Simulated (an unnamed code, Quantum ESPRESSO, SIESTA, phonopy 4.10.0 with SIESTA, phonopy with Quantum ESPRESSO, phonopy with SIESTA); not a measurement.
# InH (Pm-3m): converging finite-displacement phonons, part 2 of 2

Aim: how the phonons of InH (Pm-3m) from displaced cells move with one setting.

Quantum ESPRESSO 7.5; DFT LDA, plane waves, GBRV ultrasoft pseudopotentials (first level; the others are named where they enter).

So far. Step 17 (Side by side: Quantum ESPRESSO LDA GBRV ultrasoft 40 …): The largest difference on the solved modes is 186.8 cm⁻¹, 40 % of the first level's largest frequency in size, on a mode that goes from 463i to 277i cm⁻¹.

The structure was built from a prototype and need not be the compound's stable phase.

**18. Forces on displaced atoms, basis DZP**

Strictly confined atomic orbitals (DZP) keep the basis small; forces then carry an error of the basis and a ripple from the real-space grid.

This step: DFT LDA, numerical atomic orbitals (DZP), PseudoDojo norm-conserving pseudopotentials converted to PSML (SIESTA 5.4.2).

Input file forces.py:

```python
import os
import numpy as np
from ase.io import read, write
from ase.units import Rydberg
from ase.calculators.siesta import Siesta
from ase.calculators.siesta.parameters import Species
from glob import glob

def calculator(label):
    return Siesta(label='siesta', directory=label, command='mpirun -n 2 siesta < PREFIX.fdf > PREFIX.out', xc='PW92', basis_set='DZP',
                  energy_shift=0.02 * Rydberg, mesh_cutoff=800 * Rydberg, spin='non-polarized', pseudo_path=os.path.abspath('pseudo'), symlink_pseudos=True,
                  species=[Species(symbol=e, basis_set='DZP', pseudopotential=e + '.psml') for e in ['In', 'H']],
                  fdf_arguments={'kgrid.MonkhorstPack': ['14 0 0 0.0', '0 14 0 0.0', '0 0 14 0.0'], 'SCF.DM.Tolerance': 1e-6, 'MaxSCFIterations': 200, 'SCF.MustConverge': True,
                                 'ElectronicTemperature': '0.1 eV', 'SCF.Mixer.Weight': 0.2, 'SCF.Mixer.History': 8, 'Diag.ParallelOverK': True,
                                 'Grid.CellSampling': ['0.5 0.5 0.0', '0.5 0.0 0.5', '0.0 0.5 0.5']})

forces = []
for name in sorted(glob('POSCAR-*')):
    atoms = read(name, format='vasp')
    atoms.calc = calculator(name.replace('POSCAR', 'disp'))
    forces.append(atoms.get_forces())
    print(name, 'energy', round(atoms.get_potential_energy(), 6), 'eV  largest force', round(float(abs(forces[-1]).max()), 5), 'eV/A', flush=True)
np.save('forces.npy', np.array(forces))
```

Input file POSCAR:

```
In H 
 1.0000000000000000
     3.0526773000000000    0.0000000000000000    0.0000000000000000
     0.0000000000000000    3.0526773000000000    0.0000000000000000
     0.0000000000000000    0.0000000000000000    3.0526773000000000
 In  H  
   1   1
Direct
  0.0000000000000000  0.0000000000000000  0.0000000000000000
  0.5000000000000000  0.5000000000000000  0.5000000000000000
```

Input file displace.py:

```python
import phonopy
from phonopy.interface.calculator import read_crystal_structure, write_supercells_with_displacements

cell, info = read_crystal_structure('POSCAR', interface_mode='vasp')
ph = phonopy.Phonopy(cell, supercell_matrix=[1, 1, 1], primitive_matrix='P')
ph.generate_displacements(distance=0.02)
write_supercells_with_displacements('vasp', ph.supercell, ph.supercells_with_displacements)
ph.save('phonopy_disp.yaml')
print(len(ph.supercells_with_displacements), 'displaced supercells of', len(ph.supercell), 'atoms')
```

Started as:

```bash
$ python displace.py
$ python forces.py
```

The largest force component is 0.018 eV/Å.

**19. Force constants by phonopy, basis DZP**

Input file phonons.py:

```python
import numpy as np
import phonopy

ph = phonopy.load('phonopy_disp.yaml', produce_fc=False, is_nac=False)
f = np.load('forces.npy')
ph.forces = f - f.mean(axis=1, keepdims=True)
ph.produce_force_constants()
ph.symmetrize_force_constants()
ph.run_qpoints([[0, 0, 0]])
print('THz', np.round(ph.qpoints.frequencies[0], 3))
ph.set_irreps([0, 0, 0], degeneracy_tolerance=0.05)
ph.show_irreps()
```

Started as:

```bash
$ python phonons.py
```

The highest optical mode goes from 463i cm⁻¹ in the first run to 499i cm⁻¹ in the same cell.

**20. Side by side: Quantum ESPRESSO LDA GBRV ultrasoft 40 (own cell) and SIESTA LDA DZP**

Numbers from this step:

| Item | Value |
| --- | --- |
| root-mean-square difference | 35.87 cm⁻¹ |
| largest difference | 35.87 cm⁻¹ |

Optical modes, paired by symmetry label. Frequencies side by side, by row:

| q (reciprocal lattice) | mode | Quantum ESPRESSO LDA GBRV ultrasoft 40 (own cell) (cm⁻¹) | SIESTA LDA DZP (cm⁻¹) |
| --- | --- | --- | --- |
| 0 0 0 | 1 | -463.4 | -499.2 |
| 0 0 0 | 2 | -463.4 | -499.2 |
| 0 0 0 | 3 | -463.4 | -499.2 |

The largest difference on the solved modes is 35.9 cm⁻¹, 7.7 % of the first level's largest frequency in size, on a mode that goes from 463i to 499i cm⁻¹.

**21. The ladder**

Results are set side by side.

Optical modes at the zone centre, no LO-TO term. Levels:

| level | volume (Å³/atom) | highest (cm⁻¹) | median (cm⁻¹) | lowest optical (cm⁻¹) | imaginary modes |
| --- | --- | --- | --- | --- | --- |
| Quantum ESPRESSO LDA GBRV ultrasoft 40 (own cell) | 14.22 | -463.4 | -463.4 | -463.4 | 3 |
| SIESTA LDA TZP | 14.22 | -515.5 | -515.5 | -515.5 | 3 |
| SIESTA LDA SZ | 14.22 | -301.4 | -301.4 | -301.4 | 3 |
| SIESTA LDA SZP | 14.22 | -477.8 | -477.8 | -477.8 | 3 |
| SIESTA LDA DZ | 14.22 | -276.6 | -276.6 | -276.6 | 3 |
| SIESTA LDA DZP | 14.22 | -499.2 | -499.2 | -499.2 | 3 |

The highest mode spans -515.5 to -276.6 cm⁻¹ over the rows.

**22. Outcome**

| Item | Value |
| --- | --- |
| space group after relaxation | Pm-3m |
| highest and lowest optical mode, Quantum ESPRESSO LDA GBRV ultrasoft 40 (own cell) | -463 and -463 cm⁻¹ |
| highest and lowest optical mode, SIESTA LDA TZP | -516 and -516 cm⁻¹ |
| highest and lowest optical mode, SIESTA LDA SZ | -301 and -301 cm⁻¹ |
| highest and lowest optical mode, SIESTA LDA SZP | -478 and -478 cm⁻¹ |
| highest and lowest optical mode, SIESTA LDA DZ | -277 and -277 cm⁻¹ |
| highest and lowest optical mode, SIESTA LDA DZP | -499 and -499 cm⁻¹ |
| highest optical zone-centre mode (no LO-TO term) (first level) | -463.4 cm⁻¹ |

**Reading.** No other member holds the modes within 5 cm⁻¹ of SIESTA LDA TZP; the nearest moves one by 16.3 cm⁻¹, so the series doesn't show convergence. Against the plane-wave reference SIESTA LDA TZP misses by 11 % of its largest frequency in size (root mean square), an offset that the series doesn't resolve (program, basis, potentials); SIESTA LDA SZP comes nearer, at 3.1 %. With Quantum ESPRESSO LDA the optical modes of InH at the zone centre lie at 463i cm⁻¹, so the structure is a saddle point at this level. Every level has imaginary modes at the zone centre, so this structure is a saddle point. All members share one cell. These are harmonic frequencies at zero temperature: anharmonic shifts and linewidths and thermal expansion are left out. In a metal the frequencies hang on the k mesh and the smearing, most of all near Kohn anomalies. The unnamed code's run uses PAW files made for PBE under another functional. The structure is a hypothetical one, built on a prototype. The electrons are smeared by 0.1 eV in the forces, which acts like an electron temperature; in a metal or semimetal, modes can move by several per cent with it and with the k mesh.

[Host names and launcher messages were left out of these logs when they were recorded.]

[Logs are printed without paths, hosts, clocks, repeated set-up lines and the standing remarks that a program may print on its own settings, such as how far it seeks lower states.]

[Hosts, paths, dates, database ids (printed as entryN), source tags and the programs' standing remarks are cut or masked in the printed files.]
